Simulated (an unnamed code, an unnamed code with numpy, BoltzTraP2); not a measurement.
# Strain and the band edges of LaBi (invented, zincblende type)

What does a small strain do to the gap and valleys of LaBi (invented, zincblende type)? The cell was relaxed beforehand at this level; its volume lies 31.3 % under that of the starting entry.

Main program and level: unnamed code; DFT PBEsol, scalar-relativistic, plane waves, PAW.

Report form: the programs' logs are mostly left out.

## Step 1: The structure

It takes space group F-43m (No. 216, cubic). Conventional cell: a = 7.297 Å, b = 7.297 Å, c = 7.297 Å, α = 90.00°, β = 90.00°, γ = 90.00°. Nearest to La lie 4 Bi at 3.16 Å. Nearest to Bi lie 4 La at 3.16 Å. Farther neighbours are not listed.

## Step 2: Tight relaxation

The runs that follow take small differences, which need a base closer to rest than an ordinary relaxation gives.

Contents of input.yaml:

```yaml
crystal:
  lattice:
    - [0.0, 3.6487339878, 3.6487339878]
    - [3.6487339878, 0.0, 3.6487339878]
    - [3.6487339878, 3.6487339878, 0.0]
  atoms:
    - { symbol: La, position: [0.0, 0.0, 0.0] }
    - { symbol: Bi, position: [0.75, 0.75, 0.75] }
kpoints:
  mp_grid: { grid: [6, 6, 6] }
hamiltonian:
  xc: pbesol
scf:
  occupations: { method: fixed }
output:
  forces: true
  stress: true
  eigenvalues: true
relax:
  adjacent_minimum: "off"
  f_tol: 0.001
  max_steps: 60
  cell: { stress_tol: 0.01 }
```

On the command line:

```sh
> dft run input.yaml --threads 2 --pin off --max-ram 5120MiB --backend cpu --events-out ev --progress --plain --runs-dir out
```

Elapsed: 5.6 s, on 2 threads of Arm Neoverse V1, shared host; peak memory 0.35 GiB.

Little changed from the start: no atom moved by 0.005 Å and no cell edge by 0.1 %.

This step gave:

* free energy: -18404.1438 eV
* pressure: 0.003397 GPa
* energy per atom: -9202.0719 eV
* volume per atom: 48.55 Å³
* VBM k: 0.1667, -0.5, -0.3333
* CBM k: 0.1667, -0.5, -0.3333
* gap on the ground-state mesh: 1.170 eV
* direct gap on the ground-state mesh: 1.170 eV

## Step 3: Effective masses

The curvature is taken from levels at small steps around each extremum, in 13 directions and at two step lengths.

Contents of input.yaml:

```yaml
crystal:
  lattice:
    - [0.0, 3.6481736672, 3.6481736672]
    - [3.6481736672, 0.0, 3.6481736672]
    - [3.6481736672, 3.6481736672, 0.0]
  atoms:
    - { symbol: La, position: [0.0, 0.0, 0.0] }
    - { symbol: Bi, position: [0.75, 0.75, 0.75] }
kpoints:
  mp_grid: { grid: [6, 6, 6] }
hamiltonian:
  xc: pbesol
scf:
  occupations: { method: gaussian, width: 0.01 }
  n_extra_bands: 8
output:
  eigenvalues: true
  eigenstates:
    kpoints:
      - [0.25, -0.5, -0.25]
      - [0.25, -0.495355001, -0.245355001]
      - [0.254644999, -0.5, -0.245355001]
      - [0.254644999, -0.495355001, -0.25]
      - [0.25328451, -0.49671549, -0.243430979]
      - [0.24671549, -0.49671549, -0.25]
      - [0.25328451, -0.493430979, -0.24671549]
      - [0.24671549, -0.5, -0.24671549]
      [... 151 more points cut here ...]
checkpoint:
  read: start.run
  write: ck
  compress: false
  write_wavefunctions: false
  write_every: 100000
```

The job ended after 12 s (2 threads; peak memory 0.43 GiB).

This step gave:

| Property | Result |
| --- | --- |
| gap | 1.153 eV |
| least direct gap at the extrema | 1.153 eV |

Principal masses from central differences at 0.008 and 0.03 1/Å; none where several bands meet, where no mass tensor could be fitted or where the gap at the point is too small for a parabola. Band extrema:

```csv
band,point,k1,k2,k3,valleys in the zone,degeneracy,E - E_VBM (eV),direct gap there (eV),m1 (m_e),m2 (m_e),m3 (m_e),DOS mass of one valley (m_e),conductivity mass (m_e),non-parabolicity (1/eV)
conduction,W,0.25,-0.5,-0.25,6,1,1.153,1.153,0.687,0.687,6.63,1.46,0.98,-
conduction,Γ,0,0,0,1,1,1.206,2.171,0.373,0.373,0.373,0.373,0.373,-
valence,W,0.25,-0.5,-0.25,6,1,0,1.153,0.581,0.581,13.3,1.65,0.852,-
```

The refined gap is 1.153 eV, 17 meV under the value on the ground-state mesh, which misses an extremum. Spin–orbit coupling is left out, and with these heavy atoms it can move the edges and change the masses.

## Step 4: Strained cell: uniform, +0.5 %

Uniform scaling of the cell gives the volume potentials and the stiffness against it.

The cell differs from the one that the last finished run ended in (a 5.159 → 5.185 Å, b 5.159 → 5.185 Å, c 5.159 → 5.185 Å).

Contents of input.yaml:

```yaml
crystal:
  lattice:
    - [0.0, 3.6664145355, 3.6664145355]
    - [3.6664145355, 0.0, 3.6664145355]
    - [3.6664145355, 3.6664145355, 0.0]
  atoms:
    - { symbol: La, position: [0.0, 0.0, 0.0] }
    - { symbol: Bi, position: [0.75, 0.75, 0.75] }
kpoints:
  mp_grid: { grid: [6, 6, 6] }
hamiltonian:
  xc: pbesol
scf:
  occupations: { method: gaussian, width: 0.01 }
  n_extra_bands: 6
output:
  forces: true
  stress: true
  eigenvalues: true
  eigenstates:
    kpoints:
      - [-0.25, 0.5, 0.25]
      - [0.5, -0.25, 0.25]
      - [-0.25, 0.25, 0.5]
      - [0.0, 0.0, 0.0]
      - [-0.25, 0.5, 0.25]
      - [0.5, -0.25, 0.25]
      - [-0.25, 0.25, 0.5]
  write_potential: true
  volumetric_format: npy
```

Elapsed: 3.2 s, on 2 threads; peak memory 0.34 GiB; 5.7 s of CPU time.

From the run's Fermi level; bands 1 to 13 are filled. Levels at the listed points:

```csv
k1,k2,k3,band 11 (eV),band 12 (eV),band 13 (eV),band 14 (eV),band 15 (eV),band 16 (eV)
-0.25,0.5,0.25,-1.672,-1.597,-0.5876,0.582,1.341,1.351
0.5,-0.25,0.25,-1.672,-1.597,-0.5876,0.582,1.341,1.351
-0.25,0.25,0.5,-1.672,-1.597,-0.5876,0.582,1.341,1.351
0,0,0,-1.523,-1.523,-1.523,0.6132,1.393,1.393
-0.25,0.5,0.25,-1.672,-1.597,-0.5876,0.582,1.341,1.351
0.5,-0.25,0.25,-1.672,-1.597,-0.5876,0.582,1.341,1.351
-0.25,0.25,0.5,-1.672,-1.597,-0.5876,0.582,1.341,1.351
```

The pressure is -0.47 GPa.

The run ends at a pressure of -0.47 GPa.

## Step 5: Strained cell: uniform, -0.5 %

The same strain reversed: the difference of the two runs gives the linear term.

The cell differs from the one that the last finished run ended in (a 5.185 → 5.134 Å, b 5.185 → 5.134 Å, c 5.185 → 5.134 Å).

Edit input.yaml of step 4 so:

```diff
@@ -2,5 +2,5 @@
   lattice:
-    - [0.0, 3.6664145355, 3.6664145355]
-    - [3.6664145355, 0.0, 3.6664145355]
-    - [3.6664145355, 3.6664145355, 0.0]
+    - [0.0, 3.6299327988, 3.6299327988]
+    - [3.6299327988, 0.0, 3.6299327988]
+    - [3.6299327988, 3.6299327988, 0.0]
   atoms:
```

Run time: 2.7 s. Hardware: 2 threads; peak memory 0.34 GiB.

From the run's Fermi level; bands 1 to 13 are filled. Levels at the listed points:

```csv
k1,k2,k3,band 11 (eV),band 12 (eV),band 13 (eV),band 14 (eV),band 15 (eV),band 16 (eV)
-0.25,0.5,0.25,-1.718,-1.617,-0.5708,0.5651,1.413,1.43
0.5,-0.25,0.25,-1.718,-1.617,-0.5708,0.5651,1.413,1.43
-0.25,0.25,0.5,-1.718,-1.617,-0.5708,0.5651,1.413,1.43
0,0,0,-1.567,-1.567,-1.567,0.6402,1.473,1.473
-0.25,0.5,0.25,-1.718,-1.617,-0.5708,0.5651,1.413,1.43
0.5,-0.25,0.25,-1.718,-1.617,-0.5708,0.5651,1.413,1.43
-0.25,0.25,0.5,-1.718,-1.617,-0.5708,0.5651,1.413,1.43
```

The pressure is 0.50 GPa.

The run ends at a pressure of 0.50 GPa.

## Step 6: Strained cell: along z, +0.5 %

A stretch along z lowers the symmetry: it can split degenerate edges and shift valleys on the z axis against those on x and y.

The cell differs from the one that the last finished run ended in (a 5.134 → 5.172 Å, b 5.134 → 5.172 Å, c 5.134 → 5.159 Å).

Edit input.yaml of step 5 so:

```diff
@@ -2,5 +2,5 @@
   lattice:
-    - [0.0, 3.6299327988, 3.6299327988]
-    - [3.6299327988, 0.0, 3.6299327988]
-    - [3.6299327988, 3.6299327988, 0.0]
+    - [0.0, 3.6481736672, 3.6664145355]
+    - [3.6481736672, 0.0, 3.6664145355]
+    - [3.6481736672, 3.6481736672, 0.0]
   atoms:
```

It took 4.3 s on 2 threads; peak memory 0.36 GiB.

From the run's Fermi level; bands 1 to 13 are filled. Levels at the listed points:

```csv
k1,k2,k3,band 11 (eV),band 12 (eV),band 13 (eV),band 14 (eV),band 15 (eV),band 16 (eV)
-0.25,0.5,0.25,-1.689,-1.602,-0.5794,0.5751,1.364,1.377
0.5,-0.25,0.25,-1.689,-1.602,-0.5794,0.5751,1.364,1.377
-0.25,0.25,0.5,-1.685,-1.608,-0.589,0.5789,1.368,1.377
0,0,0,-1.542,-1.535,-1.535,0.6221,1.419,1.42
-0.25,0.5,0.25,-1.689,-1.602,-0.5794,0.5751,1.364,1.377
0.5,-0.25,0.25,-1.689,-1.602,-0.5794,0.5751,1.364,1.377
-0.25,0.25,0.5,-1.685,-1.608,-0.589,0.5789,1.368,1.377
```

At this level the gap is 1.17 eV on the k-mesh of the self-consistent run, which can miss the band edges.

## Step 7: Strained cell: along z, -0.5 %

The opposite sign, so that central differences cancel the even orders.

The cell differs from the one that the last finished run ended in (a 5.172 → 5.146 Å, b 5.172 → 5.146 Å, γ 59.8 → 60.2°).

Edit input.yaml of step 6 so:

```diff
@@ -2,4 +2,4 @@
   lattice:
-    - [0.0, 3.6481736672, 3.6664145355]
-    - [3.6481736672, 0.0, 3.6664145355]
+    - [0.0, 3.6481736672, 3.6299327988]
+    - [3.6481736672, 0.0, 3.6299327988]
     - [3.6481736672, 3.6481736672, 0.0]
```

Elapsed: 4.4 s, on 2 threads; peak memory 0.36 GiB.

From the run's Fermi level; bands 1 to 13 are filled. Levels at the listed points:

```csv
k1,k2,k3,band 11 (eV),band 12 (eV),band 13 (eV),band 14 (eV),band 15 (eV),band 16 (eV)
-0.25,0.5,0.25,-1.703,-1.614,-0.5817,0.5704,1.389,1.402
0.5,-0.25,0.25,-1.703,-1.614,-0.5817,0.5704,1.389,1.402
-0.25,0.25,0.5,-1.706,-1.608,-0.5723,0.5668,1.384,1.402
0,0,0,-1.556,-1.556,-1.549,0.6295,1.444,1.444
-0.25,0.5,0.25,-1.703,-1.614,-0.5817,0.5704,1.389,1.402
0.5,-0.25,0.25,-1.703,-1.614,-0.5817,0.5704,1.389,1.402
-0.25,0.25,0.5,-1.706,-1.608,-0.5723,0.5668,1.384,1.402
```

The run ends at a pressure of 0.17 GPa.

## Step 8: Strained cell: shear along [111], +0.5 %

A shear along [111] gives the trigonal potential and C44. The ions follow it, since the sublattices can shift against each other.

The cell differs from the one that the last finished run ended in (a 5.146 → 5.185 Å, b 5.146 → 5.185 Å, c 5.159 → 5.185 Å, α 59.9 → 59.3°, β 59.9 → 59.3°, γ 60.2 → 59.3°).

input.yaml, the sections that differ from step 7:

```yaml
crystal:
  lattice:
    - [0.0364817367, 3.6664145355, 3.6664145355]
    - [3.6664145355, 0.0364817367, 3.6664145355]
    - [3.6664145355, 3.6664145355, 0.0364817367]
  atoms:
    - { symbol: La, position: [0.0, 0.0, 0.0] }
    - { symbol: Bi, position: [0.75, 0.75, 0.75] }
relax:
  adjacent_minimum: "off"
  f_tol: 0.002
  max_steps: 30
# kpoints, hamiltonian, scf, output: as in step 7
```

The job ended after 14 s (2 threads; peak memory 0.38 GiB; 27 s of CPU time).

From the run's Fermi level; bands 1 to 13 are filled. Levels at the listed points:

```csv
k1,k2,k3,band 11 (eV),band 12 (eV),band 13 (eV),band 14 (eV),band 15 (eV),band 16 (eV)
-0.25,0.5,0.25,-1.695,-1.607,-0.5794,0.5735,1.377,1.391
0.5,-0.25,0.25,-1.695,-1.607,-0.5794,0.5735,1.377,1.391
-0.25,0.25,0.5,-1.695,-1.607,-0.5794,0.5735,1.377,1.391
0,0,0,-1.587,-1.521,-1.521,0.6263,1.428,1.435
-0.25,0.5,0.25,-1.695,-1.607,-0.5794,0.5735,1.377,1.391
0.5,-0.25,0.25,-1.695,-1.607,-0.5794,0.5735,1.377,1.391
-0.25,0.25,0.5,-1.695,-1.607,-0.5794,0.5735,1.377,1.391
```

The relaxation ends 1.0 meV an atom lower, with a largest force component of 8.2e-4 eV/Å.

## Step 9: Strained cell: shear along [111], -0.5 %

The cell differs from the one that the last finished run ended in (a 5.185 → 5.134 Å, b 5.185 → 5.134 Å, c 5.185 → 5.134 Å, α 59.3 → 60.7°, β 59.3 → 60.7°, γ 59.3 → 60.7°).

Edit input.yaml of step 8 so:

```diff
@@ -2,5 +2,5 @@
   lattice:
-    - [0.0364817367, 3.6664145355, 3.6664145355]
-    - [3.6664145355, 0.0364817367, 3.6664145355]
-    - [3.6664145355, 3.6664145355, 0.0364817367]
+    - [-0.0364817367, 3.6299327988, 3.6299327988]
+    - [3.6299327988, -0.0364817367, 3.6299327988]
+    - [3.6299327988, 3.6299327988, -0.0364817367]
   atoms:
```

Wall time 14 s (2 threads); peak memory 0.38 GiB; 27 s of CPU time.

From the run's Fermi level; bands 1 to 13 are filled. Levels at the listed points:

```csv
k1,k2,k3,band 11 (eV),band 12 (eV),band 13 (eV),band 14 (eV),band 15 (eV),band 16 (eV)
-0.25,0.5,0.25,-1.695,-1.607,-0.5794,0.5735,1.377,1.391
0.5,-0.25,0.25,-1.695,-1.607,-0.5794,0.5735,1.377,1.391
-0.25,0.25,0.5,-1.695,-1.607,-0.5794,0.5735,1.377,1.391
0,0,0,-1.565,-1.565,-1.499,0.6263,1.431,1.431
-0.25,0.5,0.25,-1.695,-1.607,-0.5794,0.5735,1.377,1.391
0.5,-0.25,0.25,-1.695,-1.607,-0.5794,0.5735,1.377,1.391
-0.25,0.25,0.5,-1.695,-1.607,-0.5794,0.5735,1.377,1.391
```

The relaxation ends 1.1 meV an atom lower, with a largest force component of 8.0e-4 eV/Å.

## Step 10: Deformation potentials

Levels of different cells share no zero. Differences between bands need none; single edges are taken against the potential at the nuclei and a deep semicore band.

This step: DFT PBEsol, scalar-relativistic, plane waves, PAW (unnamed code with numpy post-processing).

This step gave:

* bulk modulus: 32.3 GPa
* conduction volume potential: 3.203 eV, from the deepest semicore band
* valence volume potential: 2.082 eV, from the deepest semicore band
* C11: 31.5 GPa
* C12: 32.7 GPa
* C44: 0.8 GPa
* volume deformation potential of the gap: 1.12 eV, dE_gap/dlnV
* pressure coefficient of the gap: -34.7 meV/GPa

Central differences at +-0.005; hydro per unit volume strain; trig: xy = yz = xz; mean over a degenerate set; potential at the nuclei: smooth potential under a Gaussian of 0.2 Å, mean over atoms; neither reference gives absolute potentials. Deformation, by row:

```csv
strain,band,point,kx (Å⁻¹),ky (Å⁻¹),kz (Å⁻¹),"dE/d(strain), from the electrostatic potential at the nuclei (eV)",the same from the deepest semicore band (eV),lowest branch less the mean (eV),highest branch less the mean (eV)
hydro,conduction,W,-0.861,-0.431,0,1.546,3.203,-,-
hydro,conduction,Γ,0,0,0,0.082,1.738,-,-
hydro,valence,W,-0.861,-0.431,0,0.426,2.082,-,-
zz,conduction,W,-0.861,-0.431,0,1.294,2.955,-,-
zz,conduction,W,-0.861,0,-0.431,2.032,3.693,-,-
zz,conduction,Γ,0,0,0,0.076,1.737,-,-
zz,valence,W,-0.861,-0.431,0,1.055,2.716,-,-
zz,valence,W,-0.861,0,-0.431,-0.85,0.811,-,-
trig,conduction,W,-0.861,-0.431,0,-0.002,-0.004,-,-
trig,conduction,Γ,0,0,0,-0.001,-0.003,-,-
trig,valence,W,-0.861,-0.431,0,-0.002,-0.004,-,-
```

One per cent more volume, by uniform scaling, moves the gap of 1.15 eV by +11 meV.

## Step 11: Results

```yaml
bulk_modulus: 32.3 GPa
conduction_volume_potential: 3.203 eV, from the deepest semicore band
valence_volume_potential: 2.082 eV, from the deepest semicore band
c11: 31.5 GPa
c12: 32.7 GPa
c44: 0.8 GPa
volume_deformation_potential_of_the_gap: 1.12 eV, dE_gap/dlnV
pressure_coefficient_of_the_gap: -34.7 meV/GPa
```

The gap changes by 1.12 eV per unit of uniform volume strain, and by -35 meV per GPa of hydrostatic pressure. Uniform shrinking of the cell narrows the gap. Differences between bands need no reference. Shifts of a single edge depend on the reference, and neither one used here is absolute. The order of the valleys is fragile: by their volume potentials in PBEsol the Γ valley drops below the W valley at a volume change of about +3.6 %, while the starting entry lies at +45.5 %, beyond that point. Spin–orbit coupling is left out, which can shift and split bands of the heavier elements. The structure was built on a prototype and is not known to exist; its stability against other structures was not tested. An elastic constant combination is negative: this structure is mechanically unstable.

[Launcher and loader lines and one remark on files are left out of these logs.]

[Logs are printed without paths, hosts, clocks, repeated set-up lines and the standing remarks that a program may print on its own settings, such as how far it seeks lower states.]

[Hosts, paths, dates, database ids (printed as entryN), source tags and the programs' standing remarks are cut or masked in the printed files.]
